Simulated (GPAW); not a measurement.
# ethane-1,2-diamine between two Au chains: converging a transmission, part 4 of 6

Wanted: a convergence study of zero-bias transport through ethane-1,2-diamine between two Au chains, with run times.

GPAW 26.7.0; GPAW LCAO, PAW setups; Landauer transmission from Green's functions with principal layers (ASE), zero bias.

So far, conductance (G₀): step 2 (the reference run) 0.0461; step 6 (30 atoms, SCF mesh 1×1×2) 0.0547; step 8 (density threshold: conv = 0.1) 0.0454; step 9 (density threshold: conv = 0.01) 0.0454; step 13 (k-points along the lead 2) 0.0459.

## (14) K-points along the lead: lead_nz = 4

File run.py:

```python
import json
import numpy as np
from ase import Atoms
from ase.transport.calculators import TransportCalculator
from gpaw import GPAW, FermiDirac
from gpaw.lcao.tools import get_lcao_hamiltonian
from scipy.linalg import eigh

# The junction with lead layers at both ends, along the third cell vector
device = Atoms(
    ['Au', 'Au', 'Au', 'Au', 'Au', 'N', 'H', 'H', 'H', 'H', 'C', 'C', 'H', 'H', 'H', 'H', 'N', 'Au', 'Au', 'Au', 'Au', 'Au'],
    positions=[
        [4.50000, 4.50000, 1.30000],
        [4.50000, 4.50000, 3.90000],
        [4.50000, 4.50000, 6.50000],
        [4.50000, 4.50000, 9.10000],
        [4.50000, 4.50000, 11.70000],
        [4.03658, 4.50000, 13.65585],
        [3.42217, 5.31360, 13.68303],
        [3.42218, 3.68639, 13.68304],
        [5.54958, 5.38161, 14.79225],
        [5.54958, 3.61842, 14.79226],
        [4.90002, 4.50001, 14.83468],
        [4.09999, 4.50002, 16.15021],
        [3.45042, 3.61843, 16.19263],
        [3.45044, 5.38162, 16.19263],
        [5.57783, 3.68640, 17.30185],
        [5.57783, 5.31361, 17.30186],
        [4.96343, 4.50000, 17.32904],
        [4.50000, 4.50000, 19.28489],
        [4.50000, 4.50000, 21.88489],
        [4.50000, 4.50000, 24.48489],
        [4.50000, 4.50000, 27.08489],
        [4.50000, 4.50000, 29.68489]],
    cell=[[9.0, 0.0, 0.0], [0.0, 9.0, 0.0], [0.0, 0.0, 30.98489]],
    pbc=True)

# One principal layer of the lead: the first 3 atoms of the device
lead = Atoms(
    ['Au', 'Au', 'Au'],
    positions=[
        [4.50000, 4.50000, 1.30000],
        [4.50000, 4.50000, 3.90000],
        [4.50000, 4.50000, 6.50000]],
    cell=[[9.0, 0.0, 0.0], [0.0, 9.0, 0.0], [0.0, 0.0, 7.8]],
    pbc=True)

settings = dict(mode='lcao', basis='dzp', xc='PBE', h=0.18,
                occupations=FermiDirac(0.1), maxiter=250,
                mixer=dict(beta=0.1, nmaxold=8, weight=100.0),
                convergence=dict(density=0.0001))
energies = np.arange(-2, 2 + 1e-9, 0.05)
eta = 0.0001
n1, n2 = 1, 1
# k and -k transmit alike, so half of the mesh across the current serves
mesh = [(i, j) for i in range(n1) for j in range(n2) if (i, j) <= (-i % n1, -j % n2)]
weights = np.array([1 if (i, j) == (-i % n1, -j % n2) else 2 for i, j in mesh]) / (n1 * n2)

# [... helper functions left out ...]
fermi_lead = ground_state(lead, (1, 1, 4), 'lead.txt')
fermi_device = ground_state(device, (1, 1, 3), 'device.txt')
# [... loop over the mesh left out, but for ...]
        # Shift the lead onto the potential of the device's first layer
        shift = ((H[:, 0, 0] - H0[:, 0, 0]) / S0[0, 0]).real.mean()
# [...]
kT = 8.617333e-5 * 500
bias = [0.1, 0.2, 0.5, 1.0, 1.5, 2.0]
# [... integrals and printing left out ...]
```

Started as:

```sh
$ OMP_NUM_THREADS=1 OPENBLAS_NUM_THREADS=2 python run.py
```

What it wrote:

```text
basis functions: device 242, principal layer 45
Fermi level: lead -4.7068 eV, device -3.5814 eV; lead shifted by -0.0587 eV
largest coupling past the next layer 2.46e-07 eV, largest misfit of the first layer 0.086 eV
  E-E_F (eV)   T (one spin)  channels
    -2.000    3.9160e-03    3.0000
    -1.950    4.8485e-03    3.0000
    -1.900    6.8299e-03    3.0000
    -1.850    9.0978e-03    3.0000
    -1.800    1.1399e-02    3.0000
    -1.750    1.3642e-02    3.0000
    -1.700    1.5801e-02    3.0000
    -1.650    1.7879e-02    3.0000
    -1.600    1.9898e-02    3.0000
    -1.550    2.1888e-02    3.0000
    -1.500    2.3892e-02    3.0000
    -1.450    2.5968e-02    3.0000
    -1.400    2.8202e-02    3.0000
    -1.350    3.0731e-02    3.0000
    -1.300    3.3818e-02    5.0000
    -1.250    3.8042e-02    5.0000
[...]
1.650    3.3880e-02    1.0000
     1.700    3.4679e-02    1.0000
     1.750    3.5569e-02    1.0000
     1.800    3.6558e-02    1.0000
     1.850    3.7656e-02    1.0000
     1.900    3.8878e-02    1.0000
     1.950    4.0236e-02    1.0000
     2.000    4.1750e-02    1.0000
conductance at 500 K: 0.046422 G0 a cell; thermopower 21.18 uV/K
current from the zero-bias T(E) at 0.1 V: 0.36142 uA
current from the zero-bias T(E) at 0.2 V: 0.73273 uA
current from the zero-bias T(E) at 0.5 V: 1.8958 uA
current from the zero-bias T(E) at 1.0 V: 3.6391 uA
current from the zero-bias T(E) at 1.5 V: 5.0297 uA
current from the zero-bias T(E) at 2.0 V: 6.2456 uA
```

The job ended after 54 s (2 threads of Intel Xeon 6975P-C (Granite Rapids), shared host; peak memory 1.5 GiB).

This step gave:

```
conductance                                             : 0.04642 G₀
largest coupling past the next principal layer          : 2.46e-7 eV
largest misfit of the first principal layer             : 0.08643 eV
shift that aligns the lead                              : -0.05868 eV
transmission at the Fermi level (one spin)              : 0.04483
open channels of the lead at the Fermi level (one spin) : 1
```

One spin. The transmission, zone mean by energy, zero at the Fermi level:

energy (eV), transmission, zone mean and a bar:
```
   -2.000     0.0039 
   -1.800     0.0114 ###
   -1.600     0.0199 ######
   -1.400     0.0282 ##########
   -1.200     0.0456 #################
   -1.150     0.0460 #################
   -1.000     0.0332 ############
   -0.800     0.0340 ############
   -0.600     0.0416 ###############
   -0.400     0.0582 ######################
   -0.200     0.0654 #########################
   -0.150     0.0778 ##############################
    0.000     0.0448 #################
    0.200     0.0365 #############
    0.400     0.0325 ############
    0.600     0.0304 ###########
    0.800     0.0246 ########
    1.000     0.0292 ##########
    1.200     0.0297 ##########
    1.400     0.0310 ###########
    1.600     0.0332 ############
    1.800     0.0366 #############
    2.000     0.0418 ###############
```

Crossings of the lead's bands, unfolded to its shortest repeat. The open channels, zone mean by energy, zero at the Fermi level:

```
energy (eV)  open channels, zone mean
      -2.00                         3
      -1.90                         3
      -1.80                         3
      -1.70                         3
      -1.55                         3
      -1.45                         3
      -1.35                         3
      -1.25                         5
      -1.15                         6
      -1.05                         6
      -0.90                         6
      -0.80                         4
      -0.70                         4
      -0.60                         4
      -0.50                         4
      -0.40                         4
      -0.25                         3
      -0.15                         3
      -0.05                         1
       0.00                         1
       0.05                         1
       0.15                         1
       0.25                         1
       0.40                         1
       0.50                         1
       0.60                         1
       0.70                         1
       0.80                         1
       0.90                         1
       1.05                         1
       1.15                         1
       1.25                         1
       1.35                         1
       1.45                         1
       1.55                         1
       1.70                         1
       1.80                         1
       1.90                         1
       2.00                         1
```

Not self-consistent under bias; the bias window is split evenly. The current through one cell, from the zero-bias transmission by bias:

```
bias (V)  current through one cell, from the zero-bias transmission (μA)
   0.100                                                           0.361
   0.200                                                           0.733
   0.500                                                            1.90
   1.000                                                            3.64
   1.500                                                            5.03
   2.000                                                            6.25
```

The conductance, 0.0464 G₀, lies 0.7 % above that of the base run.

## (15) K-points along the lead: lead_nz = 8

Changes to run.py since step 14:

```diff
@@ -59,3 +59,3 @@
 # [... helper functions left out ...]
-fermi_lead = ground_state(lead, (1, 1, 4), 'lead.txt')
+fermi_lead = ground_state(lead, (1, 1, 8), 'lead.txt')
 fermi_device = ground_state(device, (1, 1, 3), 'device.txt')
```

What it wrote:

```text
basis functions: device 242, principal layer 45
Fermi level: lead -4.6361 eV, device -3.5814 eV; lead shifted by -0.0126 eV
largest coupling past the next layer 2.46e-07 eV, largest misfit of the first layer 0.076 eV
  E-E_F (eV)   T (one spin)  [channel counts left out]
    -2.000    4.0131e-03
    -1.950    4.9417e-03
    -1.900    6.9516e-03
[...]
1.950    4.0299e-02
     2.000    4.1788e-02
conductance at 500 K: 0.046106 G0 a cell; thermopower 18.71 uV/K
current from the zero-bias T(E) at 0.1 V: 0.35835 uA
current from the zero-bias T(E) at 0.2 V: 0.72295 uA
current from the zero-bias T(E) at 0.5 V: 1.8571 uA
current from the zero-bias T(E) at 1.0 V: 3.5943 uA
current from the zero-bias T(E) at 1.5 V: 5.0016 uA
current from the zero-bias T(E) at 2.0 V: 6.2394 uA
```

The job ended after 61 s (2 threads; peak memory 1.5 GiB).

One spin. Transmission, zone mean against energy, zero at the Fermi level:

energy (eV), transmission, zone mean and a bar:
```
   -2.000     0.0040 
   -1.800     0.0116 ####
   -1.600     0.0200 ########
   -1.400     0.0279 ############
   -1.200     0.0445 ####################
   -1.150     0.0462 #####################
   -1.000     0.0331 ##############
   -0.800     0.0340 ###############
   -0.600     0.0426 ###################
   -0.400     0.0567 ##########################
   -0.200     0.0653 ##############################
    0.000     0.0449 ####################
    0.200     0.0365 ################
    0.400     0.0324 ##############
    0.600     0.0304 #############
    0.800     0.0325 ##############
    1.000     0.0293 ############
    1.200     0.0298 #############
    1.400     0.0312 #############
    1.600     0.0333 ##############
    1.800     0.0367 ################
    2.000     0.0418 ###################
```

The conductance equals that of the base run to 0.2 %.

## (16) K-points along the lead: lead_nz = 30

Changes to run.py since step 15:

```diff
@@ -59,3 +59,3 @@
 # [... helper functions left out ...]
-fermi_lead = ground_state(lead, (1, 1, 8), 'lead.txt')
+fermi_lead = ground_state(lead, (1, 1, 30), 'lead.txt')
 fermi_device = ground_state(device, (1, 1, 3), 'device.txt')
```

What it wrote:

```text
basis functions: device 242, principal layer 45
Fermi level: lead -4.6466 eV, device -3.5814 eV; lead shifted by -0.0195 eV
largest coupling past the next layer 2.46e-07 eV, largest misfit of the first layer 0.076 eV
  E-E_F (eV)   T (one spin)  [channel counts left out]
    -2.000    3.9981e-03
    -1.950    4.9276e-03
    -1.900    6.9333e-03
[...]
1.950    4.0292e-02
     2.000    4.1784e-02
conductance at 500 K: 0.046104 G0 a cell; thermopower 18.79 uV/K
current from the zero-bias T(E) at 0.1 V: 0.35836 uA
current from the zero-bias T(E) at 0.2 V: 0.72314 uA
current from the zero-bias T(E) at 0.5 V: 1.8584 uA
current from the zero-bias T(E) at 1.0 V: 3.596 uA
current from the zero-bias T(E) at 1.5 V: 5.0028 uA
current from the zero-bias T(E) at 2.0 V: 6.2436 uA
```

It took 60 s on 2 threads; peak memory 1.5 GiB.

One spin. Transmission, zone mean against energy, zero at the Fermi level:

```
energy (eV)  transmission, zone mean
     -2.000                  0.00400
     -1.800                   0.0115
     -1.600                   0.0200
     -1.400                   0.0280
     -1.200                   0.0446
     -1.150                   0.0461
     -1.000                   0.0332
     -0.800                   0.0340
     -0.600                   0.0425
     -0.400                   0.0568
     -0.200                   0.0653
      0.000                   0.0449
      0.200                   0.0365
      0.400                   0.0324
      0.600                   0.0304
      0.800                   0.0335
      1.000                   0.0293
      1.200                   0.0298
      1.400                   0.0311
      1.600                   0.0333
      1.800                   0.0367
      2.000                   0.0418
```

The conductance equals that of the base run to 0.2 %.

## (17) Convergence in the k-points along the lead

The runs and the base run on one axis.

This step: convergence of the conductance (GPAW 26.7.0).

Conductance against k-points along the lead:

```
k-points along the lead  conductance (G₀)
                    2.0            0.0459
                    4.0            0.0464
                    8.0            0.0461
                   15.0            0.0461
                   30.0            0.0461
```

## (18) Width of the vacuum box

The images of the wire across the vacuum must not overlap or polarise each other.

This step: GPAW LCAO, PAW setups; Landauer transmission from Green's functions with principal layers (ASE), zero bias (GPAW 26.7.0).

The cell differs from the one that the last finished run ended in (a 9.000 → 5.000 Å, b 9.000 → 5.000 Å).

File run.py:

```python
import json
import numpy as np
from ase import Atoms
from ase.transport.calculators import TransportCalculator
from gpaw import GPAW, FermiDirac
from gpaw.lcao.tools import get_lcao_hamiltonian
from scipy.linalg import eigh

# The junction with lead layers at both ends, along the third cell vector
device = Atoms(
    ['Au', 'Au', 'Au', 'Au', 'Au', 'N', 'H', 'H', 'H', 'H', 'C', 'C', 'H', 'H', 'H', 'H', 'N', 'Au', 'Au', 'Au', 'Au', 'Au'],
    positions=[
        [2.50000, 2.50000, 1.30000],
        [2.50000, 2.50000, 3.90000],
        [2.50000, 2.50000, 6.50000],
        [2.50000, 2.50000, 9.10000],
        [2.50000, 2.50000, 11.70000],
        [2.03658, 2.50000, 13.65585],
        [1.42217, 3.31360, 13.68303],
        [1.42218, 1.68639, 13.68304],
        [3.54958, 3.38161, 14.79225],
        [3.54958, 1.61842, 14.79226],
        [2.90002, 2.50001, 14.83468],
        [2.09999, 2.50002, 16.15021],
        [1.45042, 1.61843, 16.19263],
        [1.45044, 3.38162, 16.19263],
        [3.57783, 1.68640, 17.30185],
        [3.57783, 3.31361, 17.30186],
        [2.96343, 2.50000, 17.32904],
        [2.50000, 2.50000, 19.28489],
        [2.50000, 2.50000, 21.88489],
        [2.50000, 2.50000, 24.48489],
        [2.50000, 2.50000, 27.08489],
        [2.50000, 2.50000, 29.68489]],
    cell=[[5.0, 0.0, 0.0], [0.0, 5.0, 0.0], [0.0, 0.0, 30.98489]],
    pbc=True)

# One principal layer of the lead: the first 3 atoms of the device
lead = Atoms(
    ['Au', 'Au', 'Au'],
    positions=[
        [2.50000, 2.50000, 1.30000],
        [2.50000, 2.50000, 3.90000],
        [2.50000, 2.50000, 6.50000]],
    cell=[[5.0, 0.0, 0.0], [0.0, 5.0, 0.0], [0.0, 0.0, 7.8]],
    pbc=True)

settings = dict(mode='lcao', basis='dzp', xc='PBE', h=0.18,
                occupations=FermiDirac(0.1), maxiter=250,
                mixer=dict(beta=0.1, nmaxold=8, weight=100.0),
                convergence=dict(density=0.0001))
energies = np.arange(-2, 2 + 1e-9, 0.05)
eta = 0.0001
n1, n2 = 1, 1
# k and -k transmit alike, so half of the mesh across the current serves
mesh = [(i, j) for i in range(n1) for j in range(n2) if (i, j) <= (-i % n1, -j % n2)]
weights = np.array([1 if (i, j) == (-i % n1, -j % n2) else 2 for i, j in mesh]) / (n1 * n2)

# [... helper functions left out ...]
fermi_lead = ground_state(lead, (1, 1, 15), 'lead.txt')
fermi_device = ground_state(device, (1, 1, 3), 'device.txt')
# [... loop over the mesh left out, but for ...]
        # Shift the lead onto the potential of the device's first layer
        shift = ((H[:, 0, 0] - H0[:, 0, 0]) / S0[0, 0]).real.mean()
# [...]
kT = 8.617333e-5 * 500
bias = [0.1, 0.2, 0.5, 1.0, 1.5, 2.0]
# [... integrals and printing left out ...]
```

What it wrote:

```text
basis functions: device 242, principal layer 45
Fermi level: lead -2.6191 eV, device -1.4805 eV; lead shifted by 0.0198 eV
largest coupling past the next layer 2.46e-07 eV, largest misfit of the first layer 0.051 eV
  E-E_F (eV)   T (one spin)  [channel counts left out]
    -2.000    1.8286e-02
    -1.950    2.0507e-02
    -1.900    2.2520e-02
    -1.850    2.4350e-02
    -1.800    2.6027e-02
    -1.750    2.7582e-02
    -1.700    2.9049e-02
    -1.650    3.0460e-02
    -1.600    3.1850e-02
    -1.550    3.3260e-02
    -1.500    3.4736e-02
    -1.450    3.6339e-02
    -1.400    3.8158e-02
    -1.350    4.0355e-02
    -1.300    4.3393e-02
    -1.250    4.4488e-02
[...]
1.650    8.9998e-01
     1.700    9.5300e-01
     1.750    9.8942e-01
     1.800    9.9793e-01
     1.850    9.7103e-01
     1.900    9.0925e-01
     1.950    8.2145e-01
     2.000    7.2087e-01
conductance at 500 K: 0.055884 G0 a cell; thermopower 21.4 uV/K
current from the zero-bias T(E) at 0.1 V: 0.43382 uA
current from the zero-bias T(E) at 0.2 V: 0.87083 uA
current from the zero-bias T(E) at 0.5 V: 2.1236 uA
current from the zero-bias T(E) at 1.0 V: 3.6554 uA
current from the zero-bias T(E) at 1.5 V: 4.8195 uA
current from the zero-bias T(E) at 2.0 V: 9.8419 uA
```

Wall time 45 s (2 threads); peak memory 0.77 GiB.

This step gave:

- conductance: 0.05588 G₀
- largest misfit of the first principal layer: 0.05124 eV
- shift that aligns the lead: 0.01980 eV
- transmission at the Fermi level (one spin): 0.05418

One spin. Transmission, zone mean against energy, zero at the Fermi level:

```
energy (eV)  transmission, zone mean
      -2.00                   0.0183
      -1.90                   0.0225
      -1.80                   0.0260
      -1.70                   0.0290
      -1.55                   0.0333
      -1.45                   0.0363
      -1.35                   0.0404
      -1.25                   0.0445
      -1.15                   0.0448
      -1.05                   0.0465
      -0.90                   0.0487
      -0.80                   0.0488
      -0.70                   0.0474
      -0.60                   0.0456
      -0.50                   0.0440
      -0.40                   0.0439
      -0.25                   0.0573
      -0.15                   0.0743
      -0.05                   0.0612
       0.00                   0.0542
       0.05                   0.0498
       0.15                   0.0432
       0.25                   0.0377
       0.40                   0.0294
       0.50                   0.0227
       0.60                   0.0140
       0.70                  0.00382
       0.80                  0.00264
       0.90                    0.103
       1.05                    0.994
       1.15                    0.816
       1.25                    0.680
       1.35                    0.655
       1.45                    0.696
       1.55                    0.785
       1.70                    0.953
       1.80                    0.998
       1.90                    0.909
       2.00                    0.721
```

Not self-consistent under bias; the bias window is split evenly. The current through one cell, from the zero-bias transmission by bias:

```
bias (V)  current through one cell, from the zero-bias transmission (μA)
   0.100                                                           0.434
   0.200                                                           0.871
   0.500                                                            2.12
   1.000                                                            3.66
   1.500                                                            4.82
   2.000                                                            9.84
```

The conductance, 0.0559 G₀, lies 21 % above that of the base run.

(Continued in part 5 of 6.)

[Logs are printed without paths, hosts, clocks, repeated set-up lines and the standing remarks that a program may print on its own settings, such as how far it seeks lower states.]

[Hosts, paths, dates, database ids (printed as entryN), source tags and the programs' standing remarks are cut or masked in the printed files.]
